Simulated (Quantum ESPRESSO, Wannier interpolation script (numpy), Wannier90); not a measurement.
# Berry curvature and Hall response of 1T MnSTe monolayer, part 3 of 3

How large a transverse current does the Berry curvature of 1T MnSTe monolayer drive, and how does it follow the filling?

Quantum ESPRESSO and Wannier90; PBE, plane waves, spinors with spin–orbit coupling; Wannier interpolation.

So far. Step 3 (Relaxation): Over 4 geometries the lattice constant goes from 3.557 to 3.554 Å and the thickness between the outer atoms from 2.90 to 2.89 Å; the total force ends at 0.012 eV/Å. Step 4 (SCF on spinors): The run ends ferromagnetic, in the typed pattern.

## Step 11: Berry-phase sums

Level of this step: Wannier interpolation of PBE plane-wave DFT on spinors with spin-orbit coupling, PseudoDojo norm-conserving fully relativistic potentials; rigid bands, intrinsic parts; majority spin along the axis (Wannier interpolation script (numpy)).

Now the model is summed over the zone. Several meshes show the convergence; the finer ones use the symmetry of the state to skip equivalent points.

A script takes Wannier90's subspace and gauge as they are, with no iterations of its own, and reads the exact spin matrices. Pairs of states closer than 0.02 eV are damped in the spin and orbital sums (the key broadening serves the optics alone). Meshes are rounded to multiples of the Wannier mesh, and the results are averaged over the point group, which imposes its zeros and equalities. The cell holds 16.0 Å along the normal, vacuum included. Logs give S/cm of that cell; tables and results give the sheet's conductance, and components with a current or field along the normal have no meaning. The axis is that of the majority spin, which the programs print as a positive magnetization.

berry.in reads:

```
seed = w
model = wannier90
reduce_mesh = true
fermi_energy = 0.70832
temperature = 300
threads = 4
electrons = 19
moments = -0.000 -0.000 2.972  0.000 -0.000 -0.009  0.000 -0.000 -0.110
meshes = 55 55 1  115 115 1  170 170 1
outer_window = -13.31 20.31
frozen_window = -13.31 3.71
broadening = 0.2
plane = -0.5 -0.5 -0.0  1 0 0  0 1 0
plane_points = 61
node_window = 0.2
node_mesh = 14
filled_bands = 19
```

The run is started by

```console
$ python berry.py berry.in
```

Output:

```text
Wannier interpolation of Berry-phase quantities

 bands 94, functions 28, k-points 25 (5 5 1), neighbours 8
 states in the outer window: 80 to 93; frozen: 25 to 26
 subspace: Omega_I = 28.2731 A^2 [...]; least singular value of the projections 2.25e-01; [...]; share on the trial orbitals 0.9233
 total spread 41.4288 A^2
   n      centre (A)                     spread (A^2)
   1    0.0000    0.0000    7.2562     1.9756
   2    0.0000    0.0000    7.1784     2.1681
   3    0.0000    0.0000    8.1795     0.6310
   4    0.0000    0.0000    8.1838     0.8821
   5    0.0000   -0.0042    8.1667     0.6455
   6    0.0000   -0.0077    8.1492     0.8542
[...]
sums are averaged over 6 operations of the point group (3 with time reversal)
 Fermi level of the model for 19 electrons at 300 K: 0.5932 eV (-115 meV from the typed one)
 model ready after 3 s

 anomalous Hall conductivity at the Fermi level (S/cm)
   mesh            T = 0: yz          zx          xy    |  T: yz          zx          xy       seconds   points summed
   55   55    1          0.0         0.0        -6.8  |         0.0         0.0       -16.1       1.7      3025
  115  115    1          0.0         0.0       -12.4  |         0.0         0.0       -16.1       1.8      2500
  170  170    1          0.0         0.0       -10.7  |         0.0         0.0       -16.6       3.0      5250
 mesh 55 55 1: spin Hall z:xy x:yz y:zx      13.4       2.2       1.9; orbital    -252.7     -69.6    -114.3; Nernst   0.000   0.000   0.619
 mesh 115 115 1: spin Hall z:xy x:yz y:zx      13.4       2.2       1.8; orbital    -253.0     -69.6    -114.7; Nernst   0.000   0.000   0.611
 mesh 170 170 1: spin Hall z:xy x:yz y:zx      13.4       2.2       1.9; orbital    -253.1     -69.6    -114.4; Nernst   0.000   0.000   0.612
 largest part removed by the averaging on the shifted mesh 55 55 1 (noise of model and mesh): ahc 0, shc 0, ohc 1

 at the Fermi level, T = 300 K: states below 19.000, density of states 0.984 /eV a cell
 anomalous Nernst conductivity yz zx xy (A/(m K)):     0.000     0.000     0.612
 plasma energies xx yy zz (eV):    1.889    1.889    0.000
 spin moment of the model (muB):    0.000    0.000    3.065
 orbital moment about the atoms (muB):   0.0000   0.0000   0.0194
 spin Hall conductivity ((hbar/e) S/cm); rows current, columns field
   x        20.5        0.0        0.0
             0.0      -20.5        2.2
             0.0       -1.9        0.0
   y         0.0      -20.5       -2.2
           -20.5        0.0        0.0
             1.9        0.0        0.0
   z         0.0       13.4        0.0
           -13.4        0.0        0.0
             0.0        0.0        0.0
 orbital (atom-centred) Hall conductivity ((hbar/e) S/cm); rows current, columns field
   x       -70.6        0.0        0.0
             0.0       70.6      -69.6
             0.0      114.4        0.0
   y         0.0       70.6       69.6
            70.6        0.0        0.0
          -114.4        0.0        0.0
   z         0.0     -253.1        0.0
           253.1        0.0        0.0
             0.0        0.0        0.0
 Berry curvature dipole D_ab:   0.0000  -0.0004   0.0000   0.0004   0.0000   0.0000   0.0000   0.0000   0.0000

[...]
curvature map on 61 x 61 points: largest |Omega| x y z (A^2)        7.3        7.9       82.9

 touching points of neighbouring bands within 0.2 eV: 0 found (0 s; the search isn't exhaustive)
    k (fractional)              lower band  E-EF (eV)  Chern number

 hybrid Wannier centres of the lowest 19 bands of the model
   normal  place   least direct gap (eV)   Chern number
   b3      0.0          0.146                  0

 done after 13 s
```

The job ended after 13 s (4 threads of Intel Xeon Platinum 8259CL at 2.50GHz (Skylake/Cascade Lake), shared host; peak memory 0.19 GiB; 34 s of CPU time).

Counting electrons on the dense mesh moves the Fermi energy by -115 meV from the typed one; the mesh and smearing of the self-consistent run and the miss of the model all enter. All sums of the script use the moved value.

The model follows the run's bands within 1.5 eV of the Fermi energy to 13 meV r.m.s. and 54 meV at worst, inside the 50 and 400 meV that were set as limits.

On the meshes from coarse to fine the Hall conductance at 300 K reads -0.066, -0.067 and -0.068 e²/h. The value is small, and the last step changes it by about 0.002.

On the meshes from coarse to fine the spin Hall component z:xy at 300 K reads 0.055, 0.055 and 0.055 (hbar/e) e²/h. The value is small.

Hybrid Wannier centre against k along the second vector; 7 of 19 lines; values in fraction of the first vector:

| k along the second vector | 1 | 2 | 3 | 4 | 5 | 6 | 7 |
| --- | --- | --- | --- | --- | --- | --- | --- |
| 0.000 | 0 | 0.002 | 0.185 | 0.216 | 0.226 | 0.266 | 0.324 |
| 0.050 | 0.001 | 0.002 | 0.168 | 0.238 | 0.263 | 0.276 | 0.319 |
| 0.100 | 0.001 | 0.002 | 0.154 | 0.241 | 0.273 | 0.284 | 0.32 |
| 0.150 | 0 | 0.002 | 0.154 | 0.245 | 0.271 | 0.288 | 0.322 |
| 0.200 | 0.001 | 0.165 | 0.249 | 0.254 | 0.294 | 0.325 | 0.333 |
| 0.250 | 0 | 0.176 | 0.235 | 0.261 | 0.297 | 0.329 | 0.333 |
| 0.300 | 0.003 | 0.182 | 0.232 | 0.27 | 0.297 | 0.333 | 0.334 |
| 0.350 | 0.005 | 0.19 | 0.231 | 0.278 | 0.296 | 0.333 | 0.339 |
| 0.400 | 0.006 | 0.2 | 0.231 | 0.283 | 0.295 | 0.334 | 0.344 |
| 0.450 | 0 | 0.008 | 0.208 | 0.23 | 0.286 | 0.295 | 0.334 |
| 0.500 | 0 | 0.008 | 0.212 | 0.228 | 0.286 | 0.295 | 0.335 |
| 0.550 | 0 | 0.008 | 0.209 | 0.229 | 0.286 | 0.295 | 0.335 |
| 0.600 | 0.007 | 0.202 | 0.23 | 0.282 | 0.295 | 0.334 | 0.344 |
| 0.650 | 0.005 | 0.193 | 0.23 | 0.276 | 0.296 | 0.333 | 0.339 |
| 0.700 | 0.003 | 0.188 | 0.229 | 0.268 | 0.298 | 0.333 | 0.334 |
| 0.750 | 0 | 0.187 | 0.232 | 0.258 | 0.298 | 0.328 | 0.333 |
| 0.800 | 0.002 | 0.182 | 0.248 | 0.25 | 0.294 | 0.324 | 0.334 |
| 0.850 | 0.001 | 0.003 | 0.169 | 0.238 | 0.274 | 0.285 | 0.321 |
| 0.900 | 0.001 | 0.002 | 0.164 | 0.225 | 0.276 | 0.28 | 0.318 |
| 0.950 | 0.001 | 0.002 | 0.176 | 0.199 | 0.264 | 0.269 | 0.316 |
| 1.000 | 0 | 0.002 | 0.185 | 0.216 | 0.226 | 0.266 | 0.324 |

The flow of the hybrid Wannier centres of the lowest 19 bands gives Chern number 0; the Fermi energy cuts bands, so no quantised response follows.

T = 300 K, mesh [170, 170, 1]. The anomalous Hall conductivity, xy by shift of the Fermi energy, zero at the neutral filling:

shift of the Fermi energy (eV), anomalous Hall conductivity, xy (e²/h) and a bar from the least value:
```
    -1.50      -0.38 ########
    -1.40      -0.86 
    -1.30      -0.10 ############
    -1.20       0.24 ##################
    -1.10       0.23 ##################
    -1.00       0.24 ##################
    -0.90       0.21 ##################
    -0.80       0.19 #################
    -0.65       0.20 ##################
    -0.55       0.20 #################
    -0.45       0.10 ################
    -0.35       0.18 #################
    -0.25       0.53 #######################
    -0.15       0.37 ####################
    -0.05       0.09 ################
     0.00      -0.07 #############
     0.05      -0.25 ##########
     0.15      -0.59 ####
     0.25      -0.38 ########
     0.35      -0.59 ####
     0.45      -0.58 #####
     0.55      -0.23 ##########
     0.65       0.22 ##################
     0.80       0.57 ########################
     0.90       0.54 #######################
     1.00       0.50 #######################
     1.10       0.33 ####################
     1.20       0.95 ##############################
     1.30       0.61 ########################
     1.40      -0.32 #########
     1.50      -0.65 ###
```

T = 300 K, mesh [170, 170, 1]. Spin Hall conductivity, z:xy against shift of the Fermi energy, zero at the neutral filling:

| shift of the Fermi energy (eV) | spin Hall conductivity, z:xy ((hbar/e) e²/h) |
| --- | --- |
| -1.50 | 0.345 |
| -1.35 | 0.284 |
| -1.20 | 0.452 |
| -1.05 | 0.493 |
| -0.95 | 0.392 |
| -0.80 | 0.293 |
| -0.65 | 0.255 |
| -0.50 | 0.269 |
| -0.35 | 0.241 |
| -0.20 | 0.012 |
| -0.05 | 0.057 |
| 0.00 | 0.055 |
| 0.05 | 0.041 |
| 0.20 | 0.065 |
| 0.35 | 0.04 |
| 0.50 | 0.052 |
| 0.65 | 0.724 |
| 0.80 | 0.841 |
| 0.95 | 0.688 |
| 1.05 | 0.247 |
| 1.20 | 0.65 |
| 1.35 | 0.528 |
| 1.50 | 0.259 |

Sign(Ω) log10(1 + |Ω|/Å²), Ω along z of the filled states over k along [1.0, 0.0, 0.0] and k along [0.0, 1.0, 0.0].

Ten even steps from '_' (-1.29) to '@' (1.19), each cell a mean:
```
==**************************++========----======----========
====++******++==--==++++****++========----++****++==----====
======++****++==----==++****++========----++**####**++----==
--========++**++++====++****++========----++**######**++==--
--============****######****++==--======--==++**######**++--
----**++==--::::==**######**--::----++**++--==++********++==
----**%%##==::....==######**--....::==##%%++----==========--
--==++####++----==##%%@@@@@@%%##++----++####**==------------
========++==----**####@@@@%%@@@@####++----==++==============
==========--::::==##==@@==..--==%%**##++::::----============
============--....**##@@--::==--..%%%%##--..::--============
++++++++++++++==--==%%@@%%--====--==@@@@**----++++++++++++++
******************######@@%%++::__++@@@@######**************
************++++++**######%%@@@@@@@@@@@@########**++++++****
************++==--==**##########**++##%%##**####**==--==++**
****++++++++**++----==**##**::--++******--::++##**==----==**
++==--------==++++====++****==....------::..::++**++======**
**==----::----==++**++++****++--::----==------==++**++++++**
****==--::::----==**********++==--==++####++==--==++********
******++--------==**********++========**%%##++========++****
********++==--==++**********++==========++==++==========++**
++**********++++++**********++========--------------======++
```
Columns: k along [1.0, 0.0, 0.0] from -0.5 to 0.5; rows upwards: k along [0.0, 1.0, 0.0] from -0.5 to 0.5.

## Step 12: Spin Hall conductivity by postw90

postw90 gives one component by its own formula, as a check of size and sign.

w.win reads:

```
(the same file with)
berry = true
berry_task = shc
shc_method = qiao
berry_kmesh = 50 50 1
shc_alpha = 1
shc_beta = 2
shc_gamma = 3
kubo_adpt_smr = false
kubo_smr_fixed_en_width = 0.1
fermi_energy_min = -0.2917
fermi_energy_max = 1.7083
fermi_energy_step = 0.1
```

The run is started by

```console
$ OMP_NUM_THREADS=1 mpirun -n 4 postw90.x w > shc.out
```

Output:

```text
[excerpt: banners, tables of k-points and intermediate centres left out]
                                    SYSTEM
                                    ------
                              Lattice Vectors (Ang)
                    a_1     3.554362   0.000000   0.000000
                    a_2    -1.777181   3.078168   0.000000
                    a_3     0.000000   0.000000  15.970000
                   Unit Cell Volume:     174.72655  (Ang^3)
                        Reciprocal-Space Vectors (Ang^-1)
                    b_1     1.767739   1.020605  -0.000000
                    b_2     0.000000   2.041209   0.000000
                    b_3     0.000000  -0.000000   0.393437
 *----------------------------------------------------------------------------*
 |   Site       Fractional Coordinate          Cartesian Coordinate (Ang)     |
 +----------------------------------------------------------------------------+
 | mn   1   0.00000   0.00000   0.51253   |    0.00000   0.00000   8.18518    |
 | s    1   0.33333   0.66667   0.58434   |   -0.00000   2.05211   9.33197    |
 | te   1   0.66667   0.33333   0.40312   |    1.77718   1.02606   6.43785    |
 *----------------------------------------------------------------------------*
 *-------------------------------- POSTW90 -----------------------------------*
 |  Number of Wannier Functions               :                28             |
 |  Number of electrons per state             :                 1             |
 |  Scissor shift applied to conduction bands :             0.000             |
 |  Number of valence bands                   :       not defined             |
 |  Fermi energy     :      21 steps from   -0.292 to    1.708 eV             |
 |  Output verbosity (1=low, 5=high)          :                 1             |
[... cut ...]
 | Completeness relation is fully satisfied [Eq. (B1), PRB 56, 12847 (1997)]  |
 +----------------------------------------------------------------------------+
 |                  b_k Vectors (Ang^-1) and Weights (Ang^2)                  |
 |                  ----------------------------------------                  |
 |            No.         b_k(x)      b_k(y)      b_k(z)        w_b           |
 |            ---        --------------------------------     --------        |
 +----------------------------------------------------------------------------+
 |                           b_k Directions (Ang^-1)                          |
 |                           -----------------------                          |
 |            No.           x           y           z                         |
 |            ---        --------------------------------                     |
 +----------------------------------------------------------------------------+
 Reading restart information from file w.chk :
 written on   at 01:28:49 ... done
 Reading overlaps from w.mmn in get_AA_R
 Computed and read Wannier centres different. This can happen for guiding_centres=T
 Reading spin matrices from w.spn in get_SS_R : Created
 Reading spin matrices from w.spn in get_SHC_R : Created
 Reading overlaps from w.mmn in get_SHC_R
 Properties calculated in module  b e r r y
   * Spin Hall Conductivity
     Qiao's SHC (Phys.Rev.B 98.214402)
     Fermi energy scan
 Calculation started
   k-points       wall      diff
 Interpolation grid: 50 50 1
 Using fixed smearing
       fixed smearing width    0.100 eV
 Output data files related to Spin Hall conductivity:
   * w-shc-fermiscan.dat
 All done: postw90 exiting
```

T = 0 K, mesh [50, 50, 1]. The spin Hall conductivity, z:xy by shift of the Fermi energy, zero at the Fermi energy typed for the model:

| shift of the Fermi energy (eV) | spin Hall conductivity, z:xy ((hbar/e) e²/h) |
| --- | --- |
| -1.000 | 0.296 |
| -0.900 | 0.245 |
| -0.800 | 0.242 |
| -0.700 | 0.23 |
| -0.600 | 0.212 |
| -0.500 | 0.239 |
| -0.400 | 0.058 |
| -0.300 | 0.014 |
| -0.200 | 0.064 |
| -0.100 | 0.052 |
| 0.000 | 0.013 |
| 0.100 | 0.091 |
| 0.200 | 0.099 |
| 0.300 | -0.099 |
| 0.400 | 0.092 |
| 0.500 | 0.538 |
| 0.600 | 0.735 |
| 0.700 | 0.789 |
| 0.800 | 0.762 |
| 0.900 | 0.249 |
| 1.000 | 0.197 |

The scan is centred on the Fermi energy typed for the model. At zero temperature and on this coarse mesh it is a rough check: at zero shift it gives 0.013 against 0.055 from the script's dense sum, whose Fermi energy is moved by -115 meV.

## Step 13: What came out

| Item | Value |
| --- | --- |
| state | ferromagnetic |
| anomalous Hall conductivity at 300 K, σ_xy | -0.068 e²/h |
| anomalous Nernst conductivity at 300 K | 0.98 nA/K, in doubt |
| spin Hall conductivity z:xy (spin:current,field) at 300 K | 0.055 (hbar/e) e²/h |
| Wannier functions | 28, miss along the path 13 meV r.m.s. near the Fermi energy |
| index from the hybrid centres | Chern number 0 |

What this shows: At 300 K the intrinsic Hall conductivity of the sheet is -0.068 e²/h. The spin Hall conductivity z:xy is 0.055 (hbar/e) e²/h. Within ±1.0 eV this spin Hall component is largest in size, about 0.84, with the Fermi energy shifted by 0.80 eV; away from zero shift the mesh wasn't checked. The flow of the hybrid Wannier centres of the lowest 19 bands gives Chern number 0; the Fermi energy cuts bands, so no quantised response follows. In doubt: the Nernst value (not checked against a second model). A shift of the Fermi energy by ±0.1 eV moves the largest component between -0.447 and 0.237 e²/h, so doping, disorder or another functional can change it much. The curvature on the map reaches about 83 Å². In the results only the spin Hall component with the spin along the moments is given; where spin–orbit splittings are small, it also hangs on the damping of close pairs (0.02 eV here). Only the intrinsic part is computed; wherever there are carriers, scattering adds side-jump and skew parts of either sign. The typed magnetic state was kept; it was not shown to be the lowest, and a real sample may order otherwise.

[Logs and program files are shortened in this print: banners, set-up blocks, solver, clock and traceback lines can be left out without a mark of their own.]

[Logs are printed without paths, hosts, clocks, repeated set-up lines and the standing remarks that a program may print on its own settings, such as how far it seeks lower states.]

[Hosts, paths, dates, database ids (printed as entryN), source tags and the programs' standing remarks are cut or masked in the printed files.]

[Where a cell is said to come from a database of computed structures, the database is the Materials Project.]

[Lattice constants of own cells that a recipe calls measured were typed without a cited source.]

[This study's Quantum ESPRESSO runs used version 7.5.]
